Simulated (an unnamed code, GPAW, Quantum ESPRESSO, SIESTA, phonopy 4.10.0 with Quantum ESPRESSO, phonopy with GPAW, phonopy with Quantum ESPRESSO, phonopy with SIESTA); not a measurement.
**KCd (Pm-3m): zone-centre modes from displaced atoms**

Wanted: relaxed cell and Γ modes of KCd (Pm-3m), from more than one program.

Program: Quantum ESPRESSO 7.5. Level of theory: DFT LDA, scalar-relativistic, plane waves, JTH PAW pseudopotentials (first level). Results are calculated unless marked as measured.

The structure was built from a prototype and need not be the compound's stable phase.

**1. Starting point**

Symmetry: Pm-3m, No. 221, cubic system. The conventional cell has a = 4.470 Å, b = 4.470 Å, c = 4.470 Å, α = 90.00°, β = 90.00°, γ = 90.00°. Cd has 8 K at 3.87 Å nearest. K has 8 Cd at 3.87 Å nearest. Farther neighbours are not listed.

**2. A probe with smearing**

A cheap run with smearing and empty bands tells whether the crystal has a gap, which sets the smearing width and the k meshes later on.

This step: DFT LDA, scalar-relativistic, plane waves, PAW; PAW set soft_1 (unnamed code).

The input, input.yaml:

```yaml
crystal:
  lattice:
    - [4.46975604, 0.0, 0.0]
    - [0.0, 4.46975604, 0.0]
    - [0.0, 0.0, 4.46975604]
  atoms:
    - { symbol: Cd, position: [0.0, 0.0, 0.0] }
    - { symbol: K, position: [0.5, 0.5, 0.5] }
kpoints:
  mp_grid: { grid: [4, 4, 4] }
hamiltonian:
  xc: lda
  pseudopotentials: { kind: paw, paw: { folder: soft_1 }, xc_functional: pbe }
scf:
  occupations: { method: gaussian, width: 0.1 }
output:
  forces: true
  stress: true
  eigenvalues: true
```

Launch:

```sh
> dft run input.yaml --threads 4 --pin off --max-ram 9216MiB --backend cpu --events-out ev --progress --plain --runs-dir out
```

Numbers of over 12 decimals in the logs are rounded to 6 here.

Output:

```text
Engine: dft, aarch64-unknown-linux-gnu
Pseudopotentials: kind: paw
Pseudopotential: Cd, paw, valence charge 20, recommended cutoff 420 eV (normal), soft_1/Cd.paw
Pseudopotential: K, paw, valence charge 9, recommended cutoff 420 eV (normal), soft_1/K.paw
Functional definition: SPW92
  exchange = slater_x
  correlation = pw_c
Crystal: 2 atoms, lattice volume = 89.300 Å³
Basis set: ecut = 420 eV, 1743 PW (Γ)
Bands: 19, of which v1, the nominal top of the filled ones, is band 15 counted from 1 (14 counted from 0)
Symmetry: 48 space group operations
Space group: Pm-3m (ITA 221), of the structure as read, at distance tolerance 4.5e-5 Å
k-points: 10 of 64
Non-local potential: Cd, projectors of the file, l = 0: 3, l = 1: 2, l = 2: 2, l = 3: 1
Non-local potential: K, projectors of the file, l = 0: 3, l = 1: 2, l = 2: 2
PAW form: soft (Blöchl's): semilocal exchange-correlation on the pseudo side does not see the compensation charge
[...]
E_ewald      = -2663.334077
  E_core_change = 1.024070  (= ΣΔE_core)
  E_smearing   = -0.008901  (= −TS)
  E_closure    = 0.000000  (closes the sum)
  Σ components = -9613.896415   (vs F -9613.896415, Δ=0.00e0)
--- Forces (eV/Å), atoms counted from 1 ---
  atom   1  Cd    -0.00000000     0.00000000    -0.00000000
  atom   2  K      0.00000000    -0.00000000     0.00000000
  max |Σ_I F_I| component: 2.73e-29 eV/Å
--- Stress (GPa, compression-positive) ---
       -2.285908      -0.000000       0.000000
        0.000000      -2.285908       0.000000
        0.000000       0.000000      -2.285908
  P = ⅓ Tr σ = -2.2859 GPa (-22.859 kbar)
--- Band table (eV; the first three rows and the last of 10) ---
  k-point 0: bands = [... 11 lower, -4.2071, -4.2071, -0.2022, 7.5331, 7.5331, 7.6520, 7.6520, 7.6520]
  k-point 1: bands = [... 11 lower, -4.2151, -4.2057, 0.2437, 4.8488, 7.6077, 7.6077, 7.8024, 8.8358]
  k-point 2: bands = [... 11 lower, -4.2044, -4.1998, 0.9959, 3.1964, 7.5443, 7.5443, 8.1843, 10.3658]
  k-point 9: bands = [... 11 lower, -4.1604, -4.1604, 2.7484, 4.9078, 4.9078, 4.9078, 8.3151, 8.3151]
[key lines of the parts left out:]
SCF converged after 7 iterations
Free energy (F): -9613.896415 eV
Fermi energy:    4.661081 eV
```

Elapsed: 0.43 s, on 4 threads of Arm Neoverse V2, shared host; peak memory 0.3 GiB.

Worked out from the results:

| Item | Value |
| --- | --- |
| pressure | -2.286 GPa |
| volume per atom | 44.65 Å³ |
| gap on the k-mesh | 0 eV |

No gap opens on this mesh, so smearing is kept; the start stands at -2.3 GPa.

**3. Relaxing the cell, Quantum ESPRESSO LDA**

A level has its own equilibrium cell, which is sought here; levels that aren't relaxed below take the first one's cell. Plane waves with JTH PAW potentials: the basis doesn't move with the atoms and converges with the cutoff.

This step: DFT LDA, scalar-relativistic, plane waves, JTH PAW pseudopotentials (Quantum ESPRESSO 7.5).

The input, relax.py:

```python
import os
import numpy as np
from ase.io import read, write
from ase.calculators.espresso import Espresso, EspressoProfile
from ase.constraints import FixSymmetry
from ase.optimize import BFGS
from ase.filters import FrechetCellFilter

def calculator(label):
    return Espresso(profile=EspressoProfile(command='mpirun -n 4 pw.x -nk 4', pseudo_dir=os.path.abspath('pseudo')), directory=label,
                    pseudopotentials={'Cd': 'Cd.upf', 'K': 'K.upf'}, kpts=(10, 10, 10),
                    input_data=dict(ecutwfc=54.0, ecutrho=270.0, occupations='smearing', smearing='fd', degauss=0.00735, conv_thr=1e-10,
                                    mixing_beta=0.7, electron_maxstep=200, tprnfor=True, tstress=True, disk_io='none'))

atoms = read('POSCAR')
atoms.set_constraint(FixSymmetry(atoms, symprec=1e-3))
atoms.calc = calculator('relax')
opt = BFGS(FrechetCellFilter(atoms), trajectory='relax.traj')
if not opt.run(fmax=0.002, steps=80):
    raise RuntimeError('relaxation not converged')
print('cell', atoms.cell.cellpar().round(4), 'volume per atom', round(atoms.get_volume() / len(atoms), 4))
```

The input, POSCAR:

```
Cd K 
 1.0000000000000000
     4.4697560400000000    0.0000000000000000    0.0000000000000000
     0.0000000000000000    4.4697560400000000    0.0000000000000000
     0.0000000000000000    0.0000000000000000    4.4697560400000000
 Cd  K  
   1   1
Direct
  0.0000000000000000  0.0000000000000000  0.0000000000000000
  0.5000000000000000  0.5000000000000000  0.5000000000000000
```

Launch:

```sh
> python relax.py
```

Output:

```text
[clock times left out]
Step          Energy          fmax
BFGS:    0    -6552.566243        0.597964
BFGS:    1    -6552.580510        0.581406
BFGS:    2    -6552.741599        0.068273
BFGS:    3    -6552.744995        0.027416
BFGS:    4    -6552.744639        0.000644
cell [ 4.0575  4.0575  4.0575 90.     90.     90.    ] volume per atom 33.3993
```

Step by step:

| step | energy less that of the first step (eV) | volume (Å³) |
| --- | --- | --- |
| 1 | 0.0000 | 89.30 |
| 2 | -0.0143 | 88.16 |
| 3 | -0.1754 | 65.31 |
| 4 | -0.1788 | 67.40 |
| 5 | -0.1784 | 66.80 |

| conventional cell, symmetrised | before | after | change |
| --- | --- | --- | --- |
| a (Å) | 4.470 | 4.057 | -9.2 % |
| b (Å) | 4.470 | 4.057 | -9.2 % |
| c (Å) | 4.470 | 4.057 | -9.2 % |
| volume (Å³/atom) | 44.65 | 33.40 | -25.2 % |

The relaxed structure:

```xyz
2
Lattice="4.0575 0.0000 0.0000 0.0000 4.0575 0.0000 0.0000 0.0000 4.0575" Properties=species:S:1:pos:R:3 pbc="T T T"
Cd    0.0000    0.0000    0.0000
K     2.0287    2.0287    2.0287
```

Worked out from the results:

| Quantity | Value |
| --- | --- |
| volume per atom | 33.40 Å³ |

The cutoff is raised for this step, since the stress converges more slowly than the forces and a low one would shrink the cell.

**4. Displaced cells, Quantum ESPRESSO LDA (own cell)**

At the zone centre all cells move alike, so single atoms of the unit cell are moved, by 0.01 Å along the few directions that symmetry leaves unlike.

The input, forces.py:

```python
import os
import numpy as np
from ase.io import read, write
from ase.calculators.espresso import Espresso, EspressoProfile
from glob import glob

def calculator(label):
    return Espresso(profile=EspressoProfile(command='mpirun -n 4 pw.x -nk 4', pseudo_dir=os.path.abspath('pseudo')), directory=label,
                    pseudopotentials={'Cd': 'Cd.upf', 'K': 'K.upf'}, kpts=(10, 10, 10),
                    input_data=dict(ecutwfc=40.0, ecutrho=200.0, occupations='smearing', smearing='fd', degauss=0.00735, conv_thr=1e-10,
                                    mixing_beta=0.7, electron_maxstep=200, tprnfor=True, tstress=False, disk_io='none'))

forces = []
for name in sorted(glob('POSCAR-*')):
    atoms = read(name, format='vasp')
    atoms.calc = calculator(name.replace('POSCAR', 'disp'))
    forces.append(atoms.get_forces())
    print(name, 'energy', round(atoms.get_potential_energy(), 6), 'eV  largest force', round(float(abs(forces[-1]).max()), 5), 'eV/A', flush=True)
np.save('forces.npy', np.array(forces))
```

The input, POSCAR:

```
Cd K 
 1.0000000000000000
     4.0574733999999983    0.0000000000000000    0.0000000000000000
     0.0000000000000000    4.0574733999999983    0.0000000000000000
     0.0000000000000000    0.0000000000000000    4.0574733999999983
 Cd  K  
   1   1
Direct
  0.0000000000000000  0.0000000000000000  0.0000000000000000
  0.5000000000000000  0.5000000000000000  0.5000000000000000
```

The input, displace.py:

```python
import phonopy
from phonopy.interface.calculator import read_crystal_structure, write_supercells_with_displacements

cell, info = read_crystal_structure('POSCAR', interface_mode='vasp')
ph = phonopy.Phonopy(cell, supercell_matrix=[1, 1, 1], primitive_matrix='P')
ph.generate_displacements(distance=0.01)
write_supercells_with_displacements('vasp', ph.supercell, ph.supercells_with_displacements)
ph.save('phonopy_disp.yaml')
print(len(ph.supercells_with_displacements), 'displaced supercells of', len(ph.supercell), 'atoms')
```

Launch:

```sh
> python displace.py
> python forces.py
```

Output:

```text
POSCAR-001 energy -6552.728894 eV  largest force 0.01258 eV/A
POSCAR-002 energy -6552.728894 eV  largest force 0.01259 eV/A
```

The largest force component is 0.013 eV/Å. The forces are taken at 40 Ry, well under the cutoff of the relaxation, so they carry a larger basis error.

**5. Force constants by phonopy, Quantum ESPRESSO LDA (own cell)**

Forces over shifts give the constants, symmetry fills in the rest, and the drift of the forces is removed so that the acoustic modes vanish at Γ.

The input, phonons.py:

```python
import numpy as np
import phonopy

ph = phonopy.load('phonopy_disp.yaml', produce_fc=False, is_nac=False)
f = np.load('forces.npy')
ph.forces = f - f.mean(axis=1, keepdims=True)
ph.produce_force_constants()
ph.symmetrize_force_constants()
ph.run_qpoints([[0, 0, 0]])
print('THz', np.round(ph.qpoints.frequencies[0], 3))
ph.set_irreps([0, 0, 0], degeneracy_tolerance=0.05)
ph.show_irreps()
```

Launch:

```sh
> python phonons.py
```

Output:

```text
THz [0.    0.    0.    3.256 3.256 3.256]

-------------------------------
  Irreducible representations
-------------------------------
q-point: [0. 0. 0.]
Point group: m-3m
Point group at q-point: m-3m

Original rotation matrices:

     1         2         3         4         5         6
 --------  --------  --------  --------  --------  --------
  1  0  0  -1  0  0   0 -1  0   0  1  0  -1  0  0   1  0  0
  0  1  0   0 -1  0   1  0  0  -1  0  0   0 -1  0   0  1  0
  0  0  1   0  0 -1   0  0  1   0  0 -1   0  0  1   0  0 -1

     7         8         9        10        11        12
 --------  --------  --------  --------  --------  --------
  0  1  0   0 -1  0   1  0  0  -1  0  0   0 -1  0   0  1  0
 -1  0  0   1  0  0   0 -1  0   0  1  0  -1  0  0   1  0  0
  0  0  1   0  0 -1   0  0 -1   0  0  1   0  0 -1   0  0  1

    13        14        15        16        17        18
 --------  --------  --------  --------  --------  --------
 -1  0  0   1  0  0   0  1  0   0 -1  0   0  0  1   0  0 -1
  0  1  0   0 -1  0   1  0  0  -1  0  0   1  0  0  -1  0  0
  0  0 -1   0  0  1   0  0 -1   0  0  1   0  1  0   0 -1  0

    19        20        21        22        23        24
 --------  --------  --------  --------  --------  --------
  0  0  1   0  0 -1   0  0  1   0  0 -1   0  0  1   0  0 -1
  0 -1  0   0  1  0  -1  0  0   1  0  0   0  1  0   0 -1  0
  1  0  0  -1  0  0   0 -1  0   0  1  0  -1  0  0   1  0  0

    25        26        27        28        29        30
 --------  --------  --------  --------  --------  --------
  0  0 -1   0  0  1   0  0 -1   0  0  1   0  0 -1   0  0  1
  1  0  0  -1  0  0   0 -1  0   0  1  0  -1  0  0   1  0  0
  0 -1  0   0  1  0  -1  0  0   1  0  0   0  1  0   0 -1  0

    31        32        33        34        35        36
 --------  --------  --------  --------  --------  --------
  0  0 -1   0  0  1   0  1  0   0 -1  0   1  0  0  -1  0  0
[...]
37        38        39        40        41        42
 --------  --------  --------  --------  --------  --------
[...]
43        44        45        46        47        48
 --------  --------  --------  --------  --------  --------
[...]
Transformation matrix:

 1.000  0.000  0.000
 0.000  1.000  0.000
 0.000  0.000  1.000

Rotation matrices after transformation matrix:

     E         i        C4        S4       C4^2       sgh
 --------  --------  --------  --------  --------  --------
[...]
C4        S4       C4^2       sgh       C2        sgd
 --------  --------  --------  --------  --------  --------
[...]
C4^2       sgh       C2        sgd       C3        S6
 --------  --------  --------  --------  --------  --------
[...]
C2        sgd       C3        S6        C4        S4
 --------  --------  --------  --------  --------  --------
[...]
C3        S6        C2        sgd       C3        S6
 --------  --------  --------  --------  --------  --------
[...]
C4        S4        C3        S6        C4        S4
 --------  --------  --------  --------  --------  --------
[...]
0  1  0   0 -1  0   0  0  1   0  0 -1   0  0  1   0  0 -1
  1  0  0  -1  0  0   1  0  0  -1  0  0   0 -1  0   0  1  0

    C3        S6        C2        sgd       C3        S6
 --------  --------  --------  --------  --------  --------
  0 -1  0   0  1  0  -1  0  0   1  0  0   0 -1  0   0  1  0
  0  0  1   0  0 -1   0  0  1   0  0 -1   0  0 -1   0  0  1
 -1  0  0   1  0  0   0  1  0   0 -1  0   1  0  0  -1  0  0

    C2        sgd       C3        S6        C4        S4
 --------  --------  --------  --------  --------  --------
 -1  0  0   1  0  0   0  1  0   0 -1  0   1  0  0  -1  0  0
  0  0 -1   0  0  1   0  0 -1   0  0  1   0  0 -1   0  0  1
  0 -1  0   0  1  0  -1  0  0   1  0  0   0  1  0   0 -1  0

Character table:

  1 (  -0.000): T1u
    ( 3,   0.0) ( 3, 180.0) ( 1,   0.0) ( 1, 180.0) ( 1, 180.0) ( 1,   0.0)
    ( 1,   0.0) ( 1, 180.0) ( 1, 180.0) ( 1,   0.0) ( 1, 180.0) ( 1,   0.0)
    ( 1, 180.0) ( 1,   0.0) ( 1, 180.0) ( 1,   0.0) ( 0,   0.0) ( 0,   0.0)
    ( 1, 180.0) ( 1,   0.0) ( 0,   0.0) ( 0,   0.0) ( 1,   0.0) ( 1, 180.0)
    ( 0,   0.0) ( 0,   0.0) ( 1, 180.0) ( 1,   0.0) ( 0,   0.0) ( 0,   0.0)
    ( 1,   0.0) ( 1, 180.0) ( 0,   0.0) ( 0,   0.0) ( 1,   0.0) ( 1, 180.0)
    ( 0,   0.0) ( 0,   0.0) ( 1, 180.0) ( 1,   0.0) ( 0,   0.0) ( 0,   0.0)
    ( 1, 180.0) ( 1,   0.0) ( 0,   0.0) ( 0,   0.0) ( 1,   0.0) ( 1, 180.0)

  4 (   3.256): T1u
    ( 3,   0.0) ( 3, 180.0) ( 1,   0.0) ( 1, 180.0) ( 1, 180.0) ( 1,   0.0)
    ( 1,   0.0) ( 1, 180.0) ( 1, 180.0) ( 1,   0.0) ( 1, 180.0) ( 1,   0.0)
    ( 1, 180.0) ( 1,   0.0) ( 1, 180.0) ( 1,   0.0) ( 0,   0.0) ( 0,   0.0)
    ( 1, 180.0) ( 1,   0.0) ( 0,   0.0) ( 0,   0.0) ( 1,   0.0) ( 1, 180.0)
    ( 0,   0.0) ( 0,   0.0) ( 1, 180.0) ( 1,   0.0) ( 0,   0.0) ( 0,   0.0)
    ( 1,   0.0) ( 1, 180.0) ( 0,   0.0) ( 0,   0.0) ( 1,   0.0) ( 1, 180.0)
    ( 0,   0.0) ( 0,   0.0) ( 1, 180.0) ( 1,   0.0) ( 0,   0.0) ( 0,   0.0)
    ( 1, 180.0) ( 1,   0.0) ( 0,   0.0) ( 0,   0.0) ( 1,   0.0) ( 1, 180.0)
```

Numbers from this step:

```
highest optical zone-centre mode (no LO-TO term) : 108.6 cm⁻¹
lowest optical zone-centre mode                  : 108.6 cm⁻¹
```

No LO-TO term; unit eigenvectors of the mass-weighted matrix. Modes at Γ, with each element's share of the kinetic energy:

| mode | frequency (cm⁻¹) | symmetry | Cd % | K % |
| --- | --- | --- | --- | --- |
| 1 | 0.0 | T1u | 74 | 26 |
| 2 | 0.0 | T1u | 74 | 26 |
| 3 | 0.0 | T1u | 74 | 26 |
| 4 | 108.6 | T1u | 26 | 74 |
| 5 | 108.6 | T1u | 26 | 74 |
| 6 | 108.6 | T1u | 26 | 74 |

Displacements in mode 6 (108.6 cm⁻¹), the largest set to 1:
```
Cd1  0.00  0.00 -0.35
K2   0.00  0.00  1.00
```

The lowest optical mode at Γ lies at 109 cm⁻¹.

**6. The level's own cell, GPAW LDA**

A level has its own equilibrium cell, which is sought here; levels that aren't relaxed below take the first one's cell. Plane waves don't move with the atoms and converge with the cutoff; the PAW setups add fixed atomic parts.

This step: DFT LDA, scalar-relativistic, plane waves, GPAW PAW setups (GPAW 26.7.0).

The input, relax.py:

```python
import os
import numpy as np
from ase.io import read, write
from gpaw import GPAW, PW, FermiDirac
from ase.constraints import FixSymmetry
from ase.optimize import BFGS
from ase.filters import FrechetCellFilter

def calculator(label):
    return GPAW(mode=PW(650), xc='LDA', kpts={'size': (10, 10, 10), 'gamma': True}, occupations=FermiDirac(0.1),
                convergence={'forces': 1e-4, 'density': 1e-7}, maxiter=200, txt=label + '.txt')

atoms = read('POSCAR')
atoms.set_constraint(FixSymmetry(atoms, symprec=1e-3))
atoms.calc = calculator('relax')
opt = BFGS(FrechetCellFilter(atoms), trajectory='relax.traj')
if not opt.run(fmax=0.002, steps=80):
    raise RuntimeError('relaxation not converged')
print('cell', atoms.cell.cellpar().round(4), 'volume per atom', round(atoms.get_volume() / len(atoms), 4))
```

POSCAR is that of step 4.

Launch:

```sh
> mpirun -n 4 gpaw python relax.py
```

Output:

```text
[clock times left out]
Step          Energy          fmax
BFGS:    0       -2.921148        0.009755
BFGS:    1       -2.921153        0.009141
BFGS:    2       -2.921186        0.000073
cell [ 4.062  4.062  4.062 90.    90.    90.   ] volume per atom 33.5104
cell [ 4.062  4.062  4.062 90.    90.    90.   ] volume per atom 33.5104
cell [ 4.062  4.062  4.062 90.    90.    90.   ] volume per atom 33.5104
cell [ 4.062  4.062  4.062 90.    90.    90.   ] volume per atom 33.5104
```

Step by step:

| step | energy less that of the first step (eV) | volume (Å³) |
| --- | --- | --- |
| 1 | 0.0000 | 66.80 |
| 2 | 0.0000 | 66.81 |
| 3 | 0.0000 | 67.02 |

| conventional cell, symmetrised | before | after | change |
| --- | --- | --- | --- |
| a (Å) | 4.057 | 4.062 | +0.1 % |
| b (Å) | 4.057 | 4.062 | +0.1 % |
| c (Å) | 4.057 | 4.062 | +0.1 % |
| volume (Å³/atom) | 33.40 | 33.51 | +0.3 % |

Final coordinates:

```cif
data_structure
_symmetry_space_group_name_H-M 'P 1'
_symmetry_Int_Tables_number 1
_cell_length_a 4.0620
_cell_length_b 4.0620
_cell_length_c 4.0620
_cell_angle_alpha 90.000
_cell_angle_beta 90.000
_cell_angle_gamma 90.000
_cell_volume 67.02
loop_
_atom_site_label
_atom_site_type_symbol
_atom_site_fract_x
_atom_site_fract_y
_atom_site_fract_z
_atom_site_occupancy
Cd1 Cd 0.00000 0.00000 0.00000 1
K2 K 0.50000 0.50000 0.50000 1
```

Worked out from the results:

* volume per atom: 33.51 Å³

Its volume is 0.3 % above that of the first level. The cutoff is raised for this step, since the stress converges more slowly than the forces and a low one would shrink the cell.

**7. Displaced cells, GPAW LDA (own cell)**

The input, forces.py:

```python
import os
import numpy as np
from ase.io import read, write
from gpaw import GPAW, PW, FermiDirac
from glob import glob
from ase.parallel import parprint, world

def calculator(label):
    return GPAW(mode=PW(600), xc='LDA', kpts={'size': (10, 10, 10), 'gamma': True}, occupations=FermiDirac(0.1),
                convergence={'forces': 1e-4, 'density': 1e-7}, maxiter=200, txt=label + '.txt')

forces = []
for name in sorted(glob('POSCAR-*')):
    atoms = read(name, format='vasp')
    atoms.calc = calculator(name.replace('POSCAR', 'disp'))
    forces.append(atoms.get_forces())
    parprint(name, 'energy', round(atoms.get_potential_energy(), 6), 'eV  largest force', round(float(abs(forces[-1]).max()), 5), 'eV/A', flush=True)
if world.rank == 0:
    np.save('forces.npy', np.array(forces))
```

The input, POSCAR:

```
Cd K 
 1.0000000000000000
     4.0619700999999999    0.0000000000000000    0.0000000000000000
     0.0000000000000000    4.0619700999999999    0.0000000000000000
     0.0000000000000000    0.0000000000000000    4.0619700999999999
 Cd  K  
   1   1
Direct
  0.0000000000000000  0.0000000000000000  0.0000000000000000
  0.5000000000000000  0.5000000000000000  0.5000000000000000
```

displace.py is that of step 4.

Launch:

```sh
> python displace.py
> mpirun -n 4 gpaw python forces.py
```

Output:

```text
POSCAR-001 energy -2.894728 eV  largest force 0.01232 eV/A
POSCAR-002 energy -2.894728 eV  largest force 0.01232 eV/A
```

Worked out from the results:

| Property | Result |
| --- | --- |
| net force left over, by displaced cell | 0, 0 eV/Å |

The largest force component is 0.012 eV/Å.

[end of part 1 of 2]

[Host names and launcher messages were left out of these logs when they were recorded.]

[Logs are printed without paths, hosts, clocks, repeated set-up lines and the standing remarks that a program may print on its own settings, such as how far it seeks lower states.]

[Hosts, paths, dates, database ids (printed as entryN), source tags and the programs' standing remarks are cut or masked in the printed files.]
